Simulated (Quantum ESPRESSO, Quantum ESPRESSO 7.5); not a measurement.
## WSi2N4, 2 layers, AA stacking, stepped through the field along the normal

What law, if any, do the results for WSi2N4, 2 layers, AA stacking follow against the field along the normal?

Method: plane-wave DFT, PBE, GBRV ultrasoft pseudopotentials (geometry by pw.x at PBE-D3(BJ), GBRV ultrasoft), in Quantum ESPRESSO 7.5.

### Step 1. The starting structure

The cell holds 14 atoms: 8 N, 4 Si and 2 W. Cell: a = 2.920 Å, b = 2.920 Å, c = 34.402 Å, α = 90.0°, β = 90.0°, γ = 120.0°. It derives from WSi2N4. Vacuum lies along c.

Set-up: Cell and atoms are relaxed without a field with a D3(BJ) correction and then held. Sawtooth field with dipole correction, 17 Å of vacuum in the starting cell, Fermi-Dirac smearing of 0.002 Ry; bands along a path at each field.

Members -0.05, 0.1, -0.1, 0.2, -0.2, 0.3 and -0.3 took the same steps and show in the table alone.

### Step 2. Relaxing cell and ions of the reference

What the set-up leaves free in this member is relaxed.

Input file ref.relax.in:

```
&control
  prefix = 'ref.relax'
  outdir = './out'
  pseudo_dir = './pseudo'
  nstep = 80
  forc_conv_thr = 0.0004
  calculation = 'vc-relax'
  etot_conv_thr = 1e-06
/
&system
  ibrav = 0
  nat = 14
  ntyp = 3
  ecutwfc = 50
  ecutrho = 250
  vdw_corr = 'grimme-d3'
  dftd3_version = 4
  occupations = 'smearing'
  smearing = 'fd'
  degauss = 0.004
/
&electrons
  conv_thr = 1e-09
  mixing_beta = 0.4
  electron_maxstep = 120
  mixing_mode = 'plain'
/
&ions
/
&cell
  cell_dofree = '2Dxy'
  press_conv_thr = 0.3
/
ATOMIC_SPECIES
  N   14.0070  n_pbe_v1.2.uspp.F.UPF
  Si  28.0850  si_pbe_v1.uspp.F.UPF
  W   183.8400  w_pbe_v1.2.uspp.F.UPF
CELL_PARAMETERS angstrom
  2.92000000000000 0.00000000000000 0.00000000000000
  -1.46000000000000 2.52879417905056 0.00000000000000
  0.00000000000000 0.00000000000000 34.40204416696369
ATOMIC_POSITIONS crystal
  N   0.000000000000 0.000000000000 0.247078341006
  Si  0.333333333300 0.666666666700 0.260723817390
  N   0.333333333300 0.666666666700 0.311592887597
  W   0.000000000000 0.000000000000 0.350284738408
  N   0.333333333300 0.666666666700 0.388976589220
  Si  0.333333333300 0.666666666700 0.439845659427
  N   0.000000000000 0.000000000000 0.453491135811
  N   0.000000000000 0.000000000000 0.546508864189
  Si  0.333333333300 0.666666666700 0.560154340573
  N   0.333333333300 0.666666666700 0.611023410780
  W   0.000000000000 0.000000000000 0.649715261592
  N   0.333333333300 0.666666666700 0.688407112403
  Si  0.333333333300 0.666666666700 0.739276182610
  N   0.000000000000 0.000000000000 0.752921658994
K_POINTS automatic
  12 12 1 0 0 0
```

Run with:

```console
> OMP_NUM_THREADS=1 mpirun -n 4 pw.x -nk 4 -in ref.relax.in > ref.relax.out
```

Log:

```text
Program PWSCF v.7.5 starts
[citation notice left out]

     Parallel version (MPI & OpenMP), running on       4 processor cores
     Number of MPI processes:                 4
     Threads/MPI process:                     1

     MPI processes distributed on     1 nodes
[...]
Current dimensions of program PWSCF are:
     Max number of different atomic species (ntypx) = 10
     Max number of k-points (npk) =  40000
     Max angular momentum in pseudopotentials (lmaxx) =  4
     Message from routine setup:
     using ibrav=0 with symmetry is DISCOURAGED, use correct ibrav instead

     K-points division:     npool     =       4
     Subspace diagonalization in iterative solution of the eigenvalue problem:
     a serial algorithm will be used

     G-vector sticks info
     --------------------
     sticks:   dense  smooth     PW     G-vecs:    dense   smooth      PW
     Sum         517     421    121               114195    82025   13759

     Using Slab Decomposition

     bravais-lattice index     =            0
     lattice parameter (alat)  =       5.5180  a.u.
     unit-cell volume          =    1714.2619 (a.u.)^3
     number of atoms/cell      =           14
     number of atomic types    =            3
     number of electrons       =        84.00
     number of Kohn-Sham states=           50
     kinetic-energy cutoff     =      50.0000  Ry
     charge density cutoff     =     250.0000  Ry
     scf convergence threshold =      1.0E-09
     mixing beta               =       0.4000
     number of iterations used =            8  plain     mixing
     energy convergence thresh.=      1.0E-06
     force convergence thresh. =      4.0E-04
     press convergence thresh. =      3.0E-01
     Exchange-correlation= SLA  PW   PBE  PBE
                           (   1   4   3   4   0   0   0)
     nstep                     =           80

     celldm(1)=   5.518000  celldm(2)=   0.000000  celldm(3)=   0.000000
     celldm(4)=   0.000000  celldm(5)=   0.000000  celldm(6)=   0.000000

     crystal axes: (cart. coord. in units of alat)
               a(1) = (   1.000000   0.000000   0.000000 )
               a(2) = (  -0.500000   0.866025   0.000000 )
               a(3) = (   0.000000   0.000000  11.781522 )

     reciprocal axes: (cart. coord. in units 2 pi/alat)
               b(1) = (  1.000000  0.577350 -0.000000 )
               b(2) = (  0.000000  1.154701  0.000000 )
               b(3) = (  0.000000 -0.000000  0.084879 )

     PseudoPot. # 1 for N  read from file:
     ./pseudo/n_pbe_v1.2.uspp.F.UPF
     Pseudo is Ultrasoft + core correction, Zval =  5.0
     Generated by new atomic code, or converted to UPF format
     Using radial grid of  729 points,  4 beta functions with:
                l(1) =   0
                l(2) =   0
                l(3) =   1
                l(4) =   1
     Q(r) pseudized with  8 coefficients,  rinner =    0.900   0.900   0.900

     PseudoPot. # 2 for Si read from file:
     ./pseudo/si_pbe_v1.uspp.F.UPF
     Pseudo is Ultrasoft + core correction, Zval =  4.0
     Generated by new atomic code, or converted to UPF format
     Using radial grid of  899 points,  6 beta functions with:
                l(1) =   0
                l(2) =   0
                l(3) =   1
                l(4) =   1
                l(5) =   2
                l(6) =   2
     Q(r) pseudized with  8 coefficients,  rinner =    0.900   0.900   0.900
                                                       0.900   0.900

     PseudoPot. # 3 for W  read from file:
     ./pseudo/w_pbe_v1.2.uspp.F.UPF
     Pseudo is Ultrasoft + core correction, Zval = 14.0
     Generated by new atomic code, or converted to UPF format
     Using radial grid of  923 points,  8 beta functions with:
                l(1) =   0
                l(2) =   0
                l(3) =   0
                l(4) =   1
                l(5) =   1
                l(6) =   2
                l(7) =   2
                l(8) =   3
     Q(r) pseudized with  6 coefficients,  rinner =    1.350   1.350   1.350
                                                       1.350   1.350   1.350
                                                       1.350

     atomic species   valence    mass     pseudopotential
     N                 5.00    14.00700     N ( 1.00)
     Si                4.00    28.08500     Si( 1.00)
     W                14.00   183.84000     W ( 1.00)

     12 Sym. Ops. (no inversion) found

   Cartesian axes

     site n.     atom                  positions (alat units)
         1        N      tau(   1) = (   0.0000000   0.0000000   2.9109589  )
         2        Si     tau(   2) = (  -0.0000000   0.5773503   3.0717234  )
         3        N      tau(   3) = (  -0.0000000   0.5773503   3.6710385  )
         4        W      tau(   4) = (   0.0000000   0.0000000   4.1268873  )
         5        N      tau(   5) = (  -0.0000000   0.5773503   4.5827362  )
         6        Si     tau(   6) = (  -0.0000000   0.5773503   5.1820513  )
         7        N      tau(   7) = (   0.0000000   0.0000000   5.3428158  )
         8        N      tau(   8) = (   0.0000000   0.0000000   6.4387062  )
         9        Si     tau(   9) = (  -0.0000000   0.5773503   6.5994707  )
        10        N      tau(  10) = (  -0.0000000   0.5773503   7.1987857  )
        11        W      tau(  11) = (   0.0000000   0.0000000   7.6546346  )
        12        N      tau(  12) = (  -0.0000000   0.5773503   8.1104835  )
        13        Si     tau(  13) = (  -0.0000000   0.5773503   8.7097986  )
        14        N      tau(  14) = (   0.0000000   0.0000000   8.8705631  )

     --------------------------------------------
     DFT-D3 Dispersion Correction (3-body terms):
     --------------------------------------------
       Reference C6 values for interpolation:

         atom   Coordination number   C6
         N          0.000            50.54
         N          0.994            44.25
         N          2.014            39.35
         N          2.990            31.16
         Si         0.000           635.71
         Si         0.951           540.53
         Si         1.944           466.25
         Si         2.941           443.01
         Si         3.868           299.55
         W          0.000          1628.72
         W          1.929          1086.81
         W         10.915           796.19

       Values used:

         atom   Coordination number  R0_AB[au]  C6      C8
         N          3.071            2.478     31.25    689.45
         Si         6.228            3.583    299.55  21425.58
[...]
Si               0.3333333333        0.6666666667        0.2619500059
N                0.3333333333        0.6666666667        0.3131175102
W                0.0000000000        0.0000000000        0.3502873613
N                0.3333333333        0.6666666667        0.3874437534
Si               0.3333333333        0.6666666667        0.4385599448
N                0.0000000000        0.0000000000        0.4540998580
N               -0.0000000000        0.0000000000        0.5459001420
Si               0.3333333333        0.6666666667        0.5614400552
N                0.3333333333        0.6666666667        0.6125562466
W               -0.0000000000       -0.0000000000        0.6497126387
N                0.3333333333        0.6666666667        0.6868824898
Si               0.3333333333        0.6666666667        0.7380499941
N                0.0000000000       -0.0000000000        0.7536818489

[...]
NEW-OLD atomic charge density approx. for the potential
     New effective cutoffs (rho, wfc):  255.96   51.21

     Check: negative core charge=   -0.000001

     negative rho (up, down):  1.302E-01 0.000E+00

     total cpu time spent up to now is      184.6 secs

     per-process dynamical memory:   201.6 Mb

     Self-consistent Calculation

     iteration #  1     ecut=    50.00 Ry     beta= 0.40
     Davidson diagonalization with overlap
     ethr =  1.00E-06,  avg # of iterations =  8.2

     negative rho (up, down):  1.301E-01 0.000E+00

     total cpu time spent up to now is      196.8 secs

     total energy              =    -518.99768793 Ry
     estimated scf accuracy    <       0.00457815 Ry

[...]
iteration # 12     ecut=    50.00 Ry     beta= 0.40
[...]
negative rho (up, down):  1.302E-01 0.000E+00

[...]
End of self-consistent calculation

[...]
the Fermi energy is     6.0599 ev

!    total energy              =    -518.99879511 Ry
     estimated scf accuracy    <          6.7E-11 Ry
     smearing contrib. (-TS)   =      -0.00000000 Ry
     internal energy E=F+TS    =    -518.99879511 Ry

     The total energy is F=E-TS. E is the sum of the following terms:
     one-electron contribution =   -7243.77104331 Ry
     hartree contribution      =    3647.60401375 Ry
     xc contribution           =    -144.16869892 Ry
     ewald contribution        =    3221.60593641 Ry
     DFT-D3 Dispersion         =      -0.26900304 Ry

     convergence has been achieved in  12 iterations

     negative rho (up, down):  1.302E-01 0.000E+00

     Forces acting on atoms (cartesian axes, Ry/au):

     atom    1 type  1   force =     0.00000000   -0.00000000    0.00934317
     atom    2 type  2   force =     0.00000000    0.00000000    0.00050397
     atom    3 type  1   force =     0.00000000    0.00000000    0.00179981
     atom    4 type  3   force =     0.00000000    0.00000000   -0.00056599
     atom    5 type  1   force =     0.00000000    0.00000000   -0.00279421
     atom    6 type  2   force =     0.00000000    0.00000000   -0.00199759
     atom    7 type  1   force =    -0.00000000   -0.00000000   -0.01129286
     atom    8 type  1   force =     0.00000000    0.00000000    0.01129286
     atom    9 type  2   force =    -0.00000000    0.00000000    0.00199759
     atom   10 type  1   force =     0.00000000    0.00000000    0.00279421
     atom   11 type  3   force =    -0.00000000   -0.00000000    0.00056599
     atom   12 type  1   force =     0.00000000    0.00000000   -0.00179981
     atom   13 type  2   force =    -0.00000000   -0.00000000   -0.00050397
     atom   14 type  1   force =     0.00000000    0.00000000   -0.00934317

     Total force =     0.021468     Total SCF correction =     0.000031

     Computing stress (Cartesian axis) and pressure

     negative rho (up, down):  1.302E-01 0.000E+00
          total   stress  (Ry/bohr**3)                   (kbar)     P=       -4.81
   0.00002619  -0.00000000   0.00000000            3.85       -0.00        0.00
   0.00000000   0.00002619  -0.00000000            0.00        3.85       -0.00
  -0.00000000  -0.00000000  -0.00015039           -0.00       -0.00      -22.12

     Energy error            =      5.2E-03 Ry
     Gradient error          =      1.1E-02 Ry/Bohr
     Cell gradient error     =      3.9E+00 kbar

     number of scf cycles    =   3
     number of bfgs steps    =   2

     enthalpy           old  =    -518.9936265075 Ry
     enthalpy           new  =    -518.9987951135 Ry

     CASE: enthalpy          _new < enthalpy          _old

     new trust radius        =       0.0104240416 bohr
     new conv_thr            =       0.0000000003 Ry

     new unit-cell volume =   1675.29389 a.u.^3 (   248.25294 Ang^3 )
     density =      3.96034 g/cm^3

CELL_PARAMETERS (angstrom)
   2.886620963  -0.000000000   0.000000000
  -1.443310481   2.499887085   0.000000000
   0.000000000   0.000000000  34.402044167

ATOMIC_POSITIONS (crystal)
N               -0.0000000000       -0.0000000000        0.2464490735
Si               0.3333333333        0.6666666667        0.2619691575
N                0.3333333333        0.6666666667        0.3131474831
W                0.0000000000        0.0000000000        0.3502791485
N                0.3333333333        0.6666666667        0.3873991554
Si               0.3333333333        0.6666666667        0.4385185985
N                0.0000000000        0.0000000000        0.4539395139
N                0.0000000000        0.0000000000        0.5460604861
Si               0.3333333333        0.6666666667        0.5614814015
N                0.3333333333        0.6666666667        0.6126008446
W               -0.0000000000       -0.0000000000        0.6497208515
N                0.3333333333        0.6666666667        0.6868525169
Si               0.3333333333        0.6666666667        0.7380308425
N                0.0000000000       -0.0000000000        0.7535509265

[...]
NEW-OLD atomic charge density approx. for the potential
     New effective cutoffs (rho, wfc):  255.67   51.15

     Check: negative core charge=   -0.000001

     negative rho (up, down):  1.302E-01 0.000E+00

     total cpu time spent up to now is      269.3 secs

     per-process dynamical memory:   201.6 Mb

[...]
!    total energy              =    -518.99922938 Ry
[...]
Total force =     0.017969     Total SCF correction =     0.000025
[...]
number of bfgs steps    =   3
[...]
WARNING: bfgs curvature condition failed, Theta= 0.996
     new trust radius        =       0.0114664458 bohr
[...]
!    total energy              =    -518.99964756 Ry
[...]
!    total energy              =    -519.00126542 Ry
[...]
Total force =     0.004245     Total SCF correction =     0.000018
[...]
number of bfgs steps    =  21
[...]
new trust radius        =       0.0077208297 bohr
[...]
Self-consistent Calculation

     iteration #  1     ecut=    50.00 Ry     beta= 0.40
     Davidson diagonalization with overlap
     ethr =  1.00E-06,  avg # of iterations =  3.0

     Threshold (ethr) on eigenvalues was too large:
     Diagonalizing with lowered threshold

     Davidson diagonalization with overlap
     ethr =  4.27E-08,  avg # of iterations =  2.1

     negative rho (up, down):  1.306E-01 0.000E+00

     total cpu time spent up to now is     1695.4 secs

     total energy              =    -519.00128023 Ry
     estimated scf accuracy    <       0.00003772 Ry

[...]
iteration # 11     ecut=    50.00 Ry     beta= 0.40
[...]
negative rho (up, down):  1.306E-01 0.000E+00

[...]
End of self-consistent calculation

          k = 0.0000 0.0000 0.0000 ( 10263 PWs)   bands (ev):

   -69.2422 -69
[key lines of the parts left out:]
total energy              =    -519.00128595 Ry
the Fermi energy is     6.0938 ev
```

It took 34 min on 4 MPI ranks of Arm Neoverse V1, shared host; peak memory 1.6 GiB.

The steps of the relaxation (22 of 26):

| step | energy less that of the first step (eV) | largest force (eV/Å) | volume (Å³) |
| --- | --- | --- | --- |
| 1 | 0.0000 | 1.7938 | 254.03 |
| 2 | -0.2973 | 0.9402 | 249.79 |
| 3 | -0.3676 | 0.2904 | 247.96 |
| 5 | -0.3792 | 0.1864 | 248.47 |
| 6 | -0.3860 | 0.1301 | 248.72 |
| 7 | -0.3923 | 0.0523 | 249.03 |
| 8 | -0.3937 | 0.0213 | 249.22 |
| 9 | -0.3937 | 0.0183 | 249.21 |
| 11 | -0.3939 | 0.0183 | 249.20 |
| 12 | -0.3940 | 0.0210 | 249.19 |
| 13 | -0.3942 | 0.0256 | 249.17 |
| 14 | -0.3945 | 0.0313 | 249.16 |
| 15 | -0.3950 | 0.0382 | 249.14 |
| 16 | -0.3956 | 0.0466 | 249.12 |
| 18 | -0.3973 | 0.0669 | 249.06 |
| 19 | -0.3985 | 0.0797 | 249.03 |
| 20 | -0.3996 | 0.0859 | 249.00 |
| 21 | -0.4004 | 0.0739 | 249.02 |
| 22 | -0.4012 | 0.0410 | 249.08 |
| 24 | -0.4015 | 0.0017 | 249.15 |
| 25 | -0.4015 | 0.0009 | 249.15 |
| 26 | -0.3968 | 0.0011 | 249.15 |

| cell as run | before | after | change |
| --- | --- | --- | --- |
| a (Å) | 2.920 | 2.892 | -1.0 % |
| b (Å) | 2.920 | 2.892 | -1.0 % |

The atoms that moved most (Å, along periodic axes as changes of fractional coordinates times the final cell, across vacuum about the mean position):

| atom | dx | dy | dz | length |
| --- | --- | --- | --- | --- |
| N10 | 0.000 | 0.000 | 0.177 | 0.177 |
| N5 | 0.000 | 0.000 | -0.177 | 0.177 |
| Si9 | 0.000 | 0.000 | 0.175 | 0.175 |
| Si6 | 0.000 | 0.000 | -0.175 | 0.175 |
| N8 | 0.000 | 0.000 | 0.125 | 0.125 |
| N7 | 0.000 | 0.000 | -0.125 | 0.125 |
| W11 | 0.000 | 0.000 | 0.113 | 0.113 |
| W4 | 0.000 | 0.000 | -0.113 | 0.113 |

 The last row is no step: it is a fresh SCF in the final cell with a new plane-wave basis, +5 meV from the row before.

Read from the output:

| Property | Result |
| --- | --- |
| free energy | -7061.3676 eV |
| Fermi energy | 6.089 eV |

(Continued in part 2 of 4.)

[Logs are printed without paths, hosts, clocks, repeated set-up lines and the standing remarks that a program may print on its own settings, such as how far it seeks lower states.]

[Hosts, paths, dates, database ids (printed as entryN), source tags and the programs' standing remarks are cut or masked in the printed files.]

[Maps of the electrostatic potential energy from the unnamed code leave out the sawtooth potential of an applied field or a dipole correction, so their vacuum need not be flat; planar profiles and work functions include it.]
